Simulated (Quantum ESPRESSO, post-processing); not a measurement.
# puckered GeS, 1 layer, stepped through strain along the first axis, part 7 of 7

What law, if any, do the results for puckered GeS, 1 layer follow against strain along the first axis?

Quantum ESPRESSO 7.5; plane-wave DFT, PBE, GBRV ultrasoft pseudopotentials.

So far. Step 7 (Relaxing the ions, -3 %): The relaxation lowers the energy by 4 meV an atom. Step 9 (Relaxation with pw.x, 3 %): The relaxation lowers the energy by 4 meV an atom.

## (11) Relaxation with pw.x, 4 %

m8.relax.in reads:

```
&control
  prefix = 'm8.relax'
  outdir = './out'
  pseudo_dir = './pseudo'
  nstep = 40
  forc_conv_thr = 0.0003
  calculation = 'relax'
  tstress = .true.
/
&system
  ibrav = 0
  nat = 4
  ntyp = 2
  ecutwfc = 50
  ecutrho = 250
  occupations = 'smearing'
  smearing = 'fd'
  degauss = 0.002
/
&electrons
  conv_thr = 1e-09
  mixing_beta = 0.4
  electron_maxstep = 120
  mixing_mode = 'plain'
/
&ions
/
ATOMIC_SPECIES
  Ge  72.6300  ge_pbe_v1.4.uspp.F.UPF
  S   32.0600  s_pbe_v1.4.uspp.F.UPF
CELL_PARAMETERS angstrom
  4.69520297480000 0.00000000000000 0.00000000000000
  0.00000000000000 3.64039301200000 0.00000000000000
  0.00000000000000 0.00000000000000 17.44000000000000
ATOMIC_POSITIONS crystal
  Ge  0.068135627500 0.000000000000 0.426337155400
  S   0.431864372500 0.500000000000 0.439249835700
  S   0.931864372500 0.000000000000 0.560750164300
  Ge  0.568135627500 0.500000000000 0.573662844600
K_POINTS automatic
  8 8 1 0 0 0
```

Started as:

```bash
> OMP_NUM_THREADS=1 mpirun -n 4 pw.x -nk 4 -in m8.relax.in > m8.relax.out
```

Log:

```text
[banner, memory and clock lines left out]
Program PWSCF v.7.5 starts
[...]
Message from routine setup:
[...]
number of electrons       =        40.00
     number of Kohn-Sham states=           24
     kinetic-energy cutoff     =      50.0000  Ry
     charge density cutoff     =     250.0000  Ry
[...]
number of k points=    25  Fermi-Dirac smearing, width (Ry)=  0.0020
[...]
Dense  grid:   134367 G-vectors     FFT dimensions: (  48,  36, 180)
[...]
negative rho (up, down):  1.678E-04 0.000E+00
     Starting wfcs are   26 randomized atomic wfcs
[...]
negative rho (up, down):  2.172E-04 0.000E+00
[...]
estimated scf accuracy    <       0.16014418 Ry
[...]
negative rho (up, down):  2.574E-04 0.000E+00
[...]
estimated scf accuracy    <       0.01717617 Ry
[...]
negative rho (up, down):  3.092E-04 0.000E+00
[...]
estimated scf accuracy    <       0.00444888 Ry
[...]
negative rho (up, down):  3.280E-04 0.000E+00
[...]
estimated scf accuracy    <       0.00032075 Ry
[...]
negative rho (up, down):  3.353E-04 0.000E+00
[...]
estimated scf accuracy    <       0.00002713 Ry
[...]
negative rho (up, down):  3.400E-04 0.000E+00
[...]
estimated scf accuracy    <       0.00000245 Ry
[...]
negative rho (up, down):  3.426E-04 0.000E+00
[...]
estimated scf accuracy    <       0.00000070 Ry
[...]
negative rho (up, down):  3.442E-04 0.000E+00
[...]
estimated scf accuracy    <       0.00000034 Ry
[...]
negative rho (up, down):  3.452E-04 0.000E+00
[...]
estimated scf accuracy    <       0.00000003 Ry
[...]
negative rho (up, down):  3.459E-04 0.000E+00
[...]
estimated scf accuracy    <          2.3E-09 Ry
[...]
negative rho (up, down):  3.469E-04 0.000E+00
[...]
the Fermi energy is    -0.8281 ev
!    total energy              =    -475.56399475 Ry
     estimated scf accuracy    <          3.9E-10 Ry
     smearing contrib. (-TS)   =      -0.00000000 Ry
     internal energy E=F+TS    =    -475.56399475 Ry
[...]
one-electron contribution =   -1286.17419831 Ry
     hartree contribution      =     661.99204901 Ry
     xc contribution           =    -133.19747580 Ry
     ewald contribution        =     281.81563034 Ry
     convergence has been achieved in  11 iterations
     negative rho (up, down):  3.469E-04 0.000E+00
[...]
Total force =     0.027782     Total SCF correction =     0.000070
[...]
negative rho (up, down):  3.469E-04 0.000E+00
[...]
negative rho (up, down):  3.495E-04 0.000E+00
[...]
negative rho (up, down):  3.488E-04 0.000E+00
[...]
estimated scf accuracy    <       0.00004258 Ry
[...]
negative rho (up, down):  3.486E-04 0.000E+00
[...]
estimated scf accuracy    <       0.00000657 Ry
[...]
negative rho (up, down):  3.481E-04 0.000E+00
[...]
estimated scf accuracy    <       0.00000131 Ry
[...]
negative rho (up, down):  3.480E-04 0.000E+00
[...]
estimated scf accuracy    <       0.00000010 Ry
[...]
negative rho (up, down):  3.480E-04 0.000E+00
[...]
estimated scf accuracy    <       0.00000002 Ry
[...]
negative rho (up, down):  3.481E-04 0.000E+00
[...]
the Fermi energy is    -0.8230 ev
!    total energy              =    -475.56468948 Ry
     estimated scf accuracy    <          9.2E-10 Ry
     smearing contrib. (-TS)   =      -0.00000000 Ry
     internal energy E=F+TS    =    -475.56468948 Ry
[...]
one-electron contribution =   -1287.76311092 Ry
     hartree contribution      =     662.77838674 Ry
     xc contribution           =    -133.20668350 Ry
     ewald contribution        =     282.62671820 Ry
     convergence has been achieved in   6 iterations
     negative rho (up, down):  3.481E-04 0.000E+00
[...]
Total force =     0.022223     Total SCF correction =     0.000096
[...]
negative rho (up, down):  3.481E-04 0.000E+00
[...]
negative rho (up, down):  3.506E-04 0.000E+00
[...]
negative rho (up, down):  3.497E-04 0.000E+00
[...]
estimated scf accuracy    <       0.00005154 Ry
[...]
negative rho (up, down):  3.495E-04 0.000E+00
[...]
estimated scf accuracy    <       0.00000730 Ry
[...]
negative rho (up, down):  3.491E-04 0.000E+00
[...]
estimated scf accuracy    <       0.00000150 Ry
[...]
negative rho (up, down):  3.490E-04 0.000E+00
[...]
estimated scf accuracy    <       0.00000012 Ry
[...]
negative rho (up, down):  3.490E-04 0.000E+00
[...]
estimated scf accuracy    <       0.00000002 Ry
[...]
negative rho (up, down):  3.490E-04 0.000E+00
[...]
estimated scf accuracy    <          8.3E-10 Ry
[...]
negative rho (up, down):  3.490E-04 0.000E+00
[...]
estimated scf accuracy    <          2.7E-10 Ry
[...]
negative rho (up, down):  3.490E-04 0.000E+00
[...]
estimated scf accuracy    <          9.5E-11 Ry
[...]
negative rho (up, down):  3.491E-04 0.000E+00
[...]
the Fermi energy is    -0.8179 ev
!    total energy              =    -475.56527484 Ry
     estimated scf accuracy    <          2.8E-12 Ry
     smearing contrib. (-TS)   =      -0.00000000 Ry
     internal energy E=F+TS    =    -475.56527484 Ry
[...]
one-electron contribution =   -1289.45733524 Ry
     hartree contribution      =     663.61618519 Ry
     xc contribution           =    -133.21684014 Ry
     ewald contribution        =     283.49271536 Ry
     convergence has been achieved in   9 iterations
     negative rho (up, down):  3.491E-04 0.000E+00
[...]
Total force =     0.015769     Total SCF correction =     0.000005
[...]
negative rho (up, down):  3.491E-04 0.000E+00
[...]
negative rho (up, down):  3.517E-04 0.000E+00
[...]
negative rho (up, down):  3.508E-04 0.000E+00
[...]
estimated scf accuracy    <       0.00011808 Ry
[...]
negative rho (up, down):  3.507E-04 0.000E+00
[...]
estimated scf accuracy    <       0.00001599 Ry
[...]
negative rho (up, down):  3.503E-04 0.000E+00
[...]
estimated scf accuracy    <       0.00000335 Ry
[...]
negative rho (up, down):  3.502E-04 0.000E+00
[...]
estimated scf accuracy    <       0.00000029 Ry
[...]
negative rho (up, down):  3.503E-04 0.000E+00
[...]
estimated scf accuracy    <       0.00000007 Ry
[...]
negative rho (up, down):  3.503E-04 0.000E+00
[...]
estimated scf accuracy    <          4.7E-09 Ry
[...]
negative rho (up, down):  3.504E-04 0.000E+00
[...]
estimated scf accuracy    <          9.3E-10 Ry
[...]
negative rho (up, down):  3.504E-04 0.000E+00
[...]
internal energy E=F+TS    =    -475.56577669 Ry
[...]
one-electron contribution =   -1291.92129836 Ry
     hartree contribution      =     664.83407690 Ry
     xc contribution           =    -133.23234189 Ry
     ewald contribution        =     284.75378667 Ry
     convergence has been achieved in   9 iterations
     negative rho (up, down):  3.505E-04 0.000E+00
[...]
Total force =     0.005861     Total SCF correction =     0.000034
[...]
negative rho (up, down):  3.505E-04 0.000E+00
[...]
negative rho (up, down):  3.517E-04 0.000E+00
[...]
negative rho (up, down):  3.512E-04 0.000E+00
[...]
estimated scf accuracy    <       0.00003475 Ry
[...]
negative rho (up, down):  3.511E-04 0.000E+00
[...]
estimated scf accuracy    <       0.00000468 Ry
[...]
negative rho (up, down):  3.508E-04 0.000E+00
[...]
estimated scf accuracy    <       0.00000099 Ry
[...]
negative rho (up, down):  3.507E-04 0.000E+00
[...]
estimated scf accuracy    <       0.00000009 Ry
[...]
negative rho (up, down):  3.508E-04 0.000E+00
[...]
estimated scf accuracy    <       0.00000001 Ry
[...]
negative rho (up, down):  3.508E-04 0.000E+00
[...]
estimated scf accuracy    <          1.7E-09 Ry
[...]
negative rho (up, down):  3.508E-04 0.000E+00
[...]
estimated scf accuracy    <          3.6E-10 Ry
[...]
negative rho (up, down):  3.508E-04 0.000E+00
[...]
estimated scf accuracy    <          2.9E-10 Ry
[...]
negative rho (up, down):  3.508E-04 0.000E+00
[...]
the Fermi energy is    -0.8084 ev
!    total energy              =    -475.56585254 Ry
     estimated scf accuracy    <          1.9E-11 Ry
     smearing contrib. (-TS)   =      -0.00000000 Ry
     internal energy E=F+TS    =    -475.56585254 Ry
[...]
one-electron contribution =   -1293.16822095 Ry
     hartree contribution      =     665.44989378 Ry
     xc contribution           =    -133.24101176 Ry
     ewald contribution        =     285.39348638 Ry
     convergence has been achieved in   9 iterations
     negative rho (up, down):  3.508E-04 0.000E+00
[...]
Total force =     0.002477     Total SCF correction =     0.000029
[...]
negative rho (up, down):  3.508E-04 0.000E+00
[...]
negative rho (up, down):  3.502E-04 0.000E+00
[...]
negative rho (up, down):  3.503E-04 0.000E+00
[...]
estimated scf accuracy    <       0.00000010 Ry
[...]
negative rho (up, down):  3.504E-04 0.000E+00
[...]
estimated scf accuracy    <       0.00000003 Ry
[...]
negative rho (up, down):  3.504E-04 0.000E+00
[...]
estimated scf accuracy    <          5.3E-09 Ry
[...]
negative rho (up, down):  3.505E-04 0.000E+00
[...]
estimated scf accuracy    <          2.0E-10 Ry
[...]
negative rho (up, down):  3.505E-04 0.000E+00
[...]
estimated scf accuracy    <          2.9E-11 Ry
[...]
negative rho (up, down):  3.505E-04 0.000E+00
[...]
the Fermi energy is    -0.8083 ev
!    total energy              =    -475.56585853 Ry
     estimated scf accuracy    <          2.9E-12 Ry
     smearing contrib. (-TS)   =      -0.00000000 Ry
     internal energy E=F+TS    =    -475.56585853 Ry
[...]
one-electron contribution =   -1293.06360150 Ry
     hartree contribution      =     665.39803456 Ry
     xc contribution           =    -133.24104691 Ry
     ewald contribution        =     285.34075532 Ry
     convergence has been achieved in   6 iterations
     negative rho (up, down):  3.505E-04 0.000E+00
[...]
Total force =     0.002373     Total SCF correction =     0.000005
[...]
negative rho (up, down):  3.505E-04 0.000E+00
[...]
WARNING: bfgs curvature condition failed, Theta= 0.834
[...]
negative rho (up, down):  3.498E-04 0.000E+00
[...]
negative rho (up, down):  3.499E-04 0.000E+00
[...]
estimated scf accuracy    <       0.00000012 Ry
[...]
negative rho (up, down):  3.500E-04 0.000E+00
[...]
estimated scf accuracy    <       0.00000003 Ry
[...]
negative rho (up, down):  3.501E-04 0.000E+00
[...]
estimated scf accuracy    <          6.5E-09 Ry
[...]
negative rho (up, down):  3.501E-04 0.000E+00
[...]
estimated scf accuracy    <          2.4E-10 Ry
[...]
negative rho (up, down):  3.501E-04 0.000E+00
[...]
estimated scf accuracy    <          3.3E-11 Ry
[...]
negative rho (up, down):  3.501E-04 0.000E+00
[...]
the Fermi energy is    -0.8081 ev
!    total energy              =    -475.56586480 Ry
     estimated scf accuracy    <          3.9E-12 Ry
     smearing contrib. (-TS)   =      -0.00000000 Ry
     internal energy E=F+TS    =    -475.56586480 Ry
[...]
one-electron contribution =   -1292.95307167 Ry
     hartree contribution      =     665.34326654 Ry
     xc contribution           =    -133.24110465 Ry
     ewald contribution        =     285.28504498 Ry
     convergence has been achieved in   6 iterations
     negative rho (up, down):  3.501E-04 0.000E+00
[...]
Total force =     0.002280     Total SCF correction =     0.000006
[...]
negative rho (up, down):  3.501E-04 0.000E+00
[...]
negative rho (up, down):  3.491E-04 0.000E+00
[...]
negative rho (up, down):  3.493E-04 0.000E+00
[...]
estimated scf accuracy    <       0.00000027 Ry
[...]
negative rho (up, down):  3.494E-04 0.000E+00
[...]
estimated scf accuracy    <       0.00000007 Ry
[...]
negative rho (up, down):  3.495E-04 0.000E+00
[...]
estimated scf accuracy    <       0.00000001 Ry
[...]
negative rho (up, down):  3.495E-04 0.000E+00
[...]
estimated scf accuracy    <          5.2E-10 Ry
[...]
negative rho (up, down):  3.496E-04 0.000E+00
[...]
estimated scf accuracy    <          7.5E-11 Ry
[...]
negative rho (up, down):  3.496E-04 0.000E+00
[...]
the Fermi energy is    -0.8079 ev
!    total energy              =    -475.56587373 Ry
     estimated scf accuracy    <          9.1E-12 Ry
     smearing contrib. (-TS)   =      -0.00000000 Ry
     internal energy E=F+TS    =    -475.56587373 Ry
[...]
one-electron contribution =   -1292.78842098 Ry
     hartree contribution      =     665.26167653 Ry
     xc contribution           =    -133.24119288 Ry
     ewald contribution        =     285.20206361 Ry
     convergence has been achieved in   6 iterations
     negative rho (up, down):  3.496E-04 0.000E+00
[...]
Total force =     0.002141     Total SCF correction =     0.000010
[...]
negative rho (up, down):  3.496E-04 0.000E+00
[...]
negative rho (up, down):  3.481E-04 0.000E+00
[...]
negative rho (up, down):  3.483E-04 0.000E+00
[...]
estimated scf accuracy    <       0.00000061 Ry
[...]
negative rho (up, down):  3.485E-04 0.000E+00
[...]
estimated scf accuracy    <       0.00000015 Ry
[...]
negative rho (up, down):  3.487E-04 0.000E+00
[...]
estimated scf accuracy    <       0.00000003 Ry
[...]
negative rho (up, down):  3.488E-04 0.000E+00
[...]
estimated scf accuracy    <          1.2E-09 Ry
[...]
negative rho (up, down):  3.488E-04 0.000E+00
[...]
estimated scf accuracy    <          1.7E-10 Ry
[...]
negative rho (up, down):  3.488E-04 0.000E+00
[...]
estimated scf accuracy    <          2.2E-11 Ry
[...]
negative rho (up, down):  3.488E-04 0.000E+00
[...]
the Fermi energy is    -0.8076 ev
!    total energy              =    -475.56588605 Ry
     estimated scf accuracy    <          2.4E-12 Ry
     smearing contrib. (-TS)   =      -0.00000000 Ry
     internal energy E=F+TS    =    -475.56588605 Ry
[...]
one-electron contribution =   -1292.54265191 Ry
     hartree contribution      =     665.13990863 Ry
     xc contribution           =    -133.24132890 Ry
     ewald contribution        =     285.07818613 Ry
     convergence has been achieved in   7 iterations
     negative rho (up, down):  3.488E-04 0.000E+00
[...]
Total force =     0.001942     Total SCF correction =     0.000007
[...]
negative rho (up, down):  3.488E-04 0.000E+00
[...]
```

It took 7.3 min on 4 MPI ranks of Arm Neoverse V1, shared host; peak memory 0.97 GiB; 29 min of CPU time.

Relaxation path:

```csv
step,energy less that of the first step (eV),largest force (eV/Å)
1,0.0000,0.3761
2,-0.0095,0.2983
3,-0.0174,0.2086
4,-0.0242,0.0790
5,-0.0253,0.0327
6,-0.0254,0.0310
7,-0.0254,0.0298
8,-0.0256,0.0279
9,-0.0257,0.0253
10,-0.0260,0.0211
11,-0.0262,0.0149
12,-0.0264,0.0061
```

The atoms that moved most (Å):

```csv
atom,dx,dy,dz,length
S2,-0.037,0.000,0.023,0.043
S3,-0.037,0.000,-0.023,0.043
Ge1,0.037,0.000,0.000,0.037
Ge4,0.037,0.000,0.000,0.037
```

The relaxed structure:

```cif
data_structure
_symmetry_space_group_name_H-M 'P 1'
_symmetry_Int_Tables_number 1
_cell_length_a 4.6952
_cell_length_b 3.6404
_cell_length_c 17.4400
_cell_angle_alpha 90.000
_cell_angle_beta 90.000
_cell_angle_gamma 90.000
_cell_volume 298.09
loop_
_atom_site_label
_atom_site_type_symbol
_atom_site_fract_x
_atom_site_fract_y
_atom_site_fract_z
_atom_site_occupancy
Ge1 Ge 0.07593 0.00000 0.42634 1
S2 S 0.42407 0.50000 0.44056 1
S3 S 0.92407 0.00000 0.55944 1
Ge4 Ge 0.57593 0.50000 0.57366 1
```

The relaxation lowers the energy by 7 meV an atom.

Read from the output:

| Property | Result |
| --- | --- |
| free energy | -6470.4042 eV |
| Fermi energy | -0.7992 eV |

## (12) Self-consistent run, 4 %

m8.scf.in reads:

```
&control
  prefix = 'm8.scf'
  outdir = './out'
  pseudo_dir = './pseudo'
  calculation = 'scf'
  tprnfor = .true.
/
&system
  ibrav = 0
  nat = 4
  ntyp = 2
  ecutwfc = 40
  ecutrho = 200
  occupations = 'smearing'
  smearing = 'fd'
  degauss = 0.002
  nbnd = 24
/
&electrons
  conv_thr = 1e-09
  mixing_beta = 0.4
  electron_maxstep = 120
  mixing_mode = 'plain'
/
ATOMIC_SPECIES
  Ge  72.6300  ge_pbe_v1.4.uspp.F.UPF
  S   32.0600  s_pbe_v1.4.uspp.F.UPF
CELL_PARAMETERS angstrom
  4.69520297480000 0.00000000000000 0.00000000000000
  0.00000000000000 3.64039301200000 0.00000000000000
  0.00000000000000 0.00000000000000 17.44000000000000
ATOMIC_POSITIONS crystal
  Ge  0.075928590300 0.000000000000 0.426344097200
  S   0.424071409700 0.500000000000 0.440564930500
  S   0.924071409700 0.000000000000 0.559435069500
  Ge  0.575928590300 0.500000000000 0.573655902800
K_POINTS automatic
  8 8 1 0 0 0
```

Started as:

```bash
> OMP_NUM_THREADS=1 mpirun -n 4 pw.x -nk 4 -in m8.scf.in > m8.scf.out
```

Log:

```text
[banner, memory and clock lines left out]
Program PWSCF v.7.5 starts
[...]
Message from routine setup:
[...]
number of electrons       =        40.00
     number of Kohn-Sham states=           24
     kinetic-energy cutoff     =      40.0000  Ry
     charge density cutoff     =     200.0000  Ry
[...]
number of k points=    25  Fermi-Dirac smearing, width (Ry)=  0.0020
[...]
Dense  grid:    96113 G-vectors     FFT dimensions: (  40,  32, 150)
[...]
negative rho (up, down):  2.427E-04 0.000E+00
     Starting wfcs are   26 randomized atomic wfcs
[...]
negative rho (up, down):  1.156E-04 0.000E+00
[...]
estimated scf accuracy    <       0.14933851 Ry
[...]
negative rho (up, down):  4.643E-05 0.000E+00
[...]
estimated scf accuracy    <       0.01653822 Ry
[...]
negative rho (up, down):  8.004E-05 0.000E+00
[...]
estimated scf accuracy    <       0.00434601 Ry
[...]
negative rho (up, down):  6.884E-05 0.000E+00
[...]
estimated scf accuracy    <       0.00027752 Ry
[...]
negative rho (up, down):  5.644E-05 0.000E+00
[...]
estimated scf accuracy    <       0.00002712 Ry
[...]
negative rho (up, down):  5.303E-05 0.000E+00
[...]
estimated scf accuracy    <       0.00000167 Ry
[...]
negative rho (up, down):  5.354E-05 0.000E+00
[...]
estimated scf accuracy    <       0.00000053 Ry
[...]
negative rho (up, down):  5.513E-05 0.000E+00
[...]
estimated scf accuracy    <       0.00000023 Ry
[...]
negative rho (up, down):  5.650E-05 0.000E+00
[...]
estimated scf accuracy    <       0.00000003 Ry
[...]
negative rho (up, down):  5.749E-05 0.000E+00
[...]
estimated scf accuracy    <          3.3E-09 Ry
[...]
negative rho (up, down):  5.815E-05 0.000E+00
[...]
estimated scf accuracy    <          1.0E-09 Ry
[...]
negative rho (up, down):  5.922E-05 0.000E+00
[...]
the Fermi energy is    -0.7988 ev
!    total energy              =    -475.56507179 Ry
     estimated scf accuracy    <          1.1E-10 Ry
     smearing contrib. (-TS)   =      -0.00000000 Ry
     internal energy E=F+TS    =    -475.56507179 Ry
[...]
one-electron contribution =   -1290.78256649 Ry
     hartree contribution      =     664.27023093 Ry
     xc contribution           =    -133.24320700 Ry
     ewald contribution        =     284.19047077 Ry
     convergence has been achieved in  12 iterations
     negative rho (up, down):  5.922E-05 0.000E+00
[...]
Total force =     0.000535     Total SCF correction =     0.000038
[...]
```

Wall time 40 s (4 MPI ranks); peak memory 0.59 GiB; 2.7 min of CPU time.

This step gave:

```
free energy                          : -6470.3924 eV
Fermi energy                         : -0.7988 eV
valence top, on the run's zero       : -1.780 eV
conduction bottom, on the run's zero : 0.07966 eV
gap by band count                    : 1.859 eV
```

## (13) The series side by side

The series in one table, energies over the lowest:

```csv
strain along the first axis,energy (eV),gap along the path (eV),upper vacuum level over the valence top of the mesh (eV),lower vacuum level over that top (eV)
-4 %,0.0132,1.519,4.853,4.853
-3 %,0.0074,1.589,4.927,4.927
-2 %,0.0034,1.666,5.003,5.003
-1 %,0.0010,1.742,5.075,5.075
0 %,0.0000,1.777,5.118,5.118
1 %,0.0004,1.802,5.147,5.147
2 %,0.0019,1.821,5.16,5.16
3 %,0.0044,1.839,5.171,5.171
4 %,0.0080,1.859,5.187,5.187
```

## (14) A check by hand

A parabola through the energies within ±2 % has E = 6.53 eV × ε² -0.037 eV × ε; for the curvature, over A = 16.435 Å² this is 6.53 × 2/16.435 × 16.02 = 13 N/m.

## (15) Summary of results

```json
{
  "in-plane stiffness along the strain": "13 N/m",
  "gap along the path, at -4 % and at 4 %": "1.52, 1.86 eV",
  "upper vacuum level over the valence top of the mesh, at -4 % and at 4 %": "4.85, 5.19 eV",
  "lower vacuum level over that top, at -4 % and at 4 %": "4.85, 5.19 eV"
}
```

In words: The series holds 9 members; in-plane stiffness along the strain: 13 N/m (PBE, GBRV ultrasoft). The energy is lowest near zero strain. From -4 % to 4 % the gap along the path rises from 1.52 to 1.86 eV. From -4 % to 4 % the upper vacuum level over the valence top of the mesh rises from 4.85 to 5.19 eV. From -4 % to 4 % the lower vacuum level over that top rises from 4.85 to 5.19 eV. Semilocal gaps are too small; the 1×1 cell can't ripple over many cells under compression as a free sheet would. No spin-orbit coupling.

[Logs are printed without paths, hosts, clocks, repeated set-up lines and the standing remarks that a program may print on its own settings, such as how far it seeks lower states.]

[Hosts, paths, dates, database ids (printed as entryN), source tags and the programs' standing remarks are cut or masked in the printed files.]

[Maps of the electrostatic potential energy from the unnamed code leave out the sawtooth potential of an applied field or a dipole correction, so their vacuum need not be flat; planar profiles and work functions include it.]
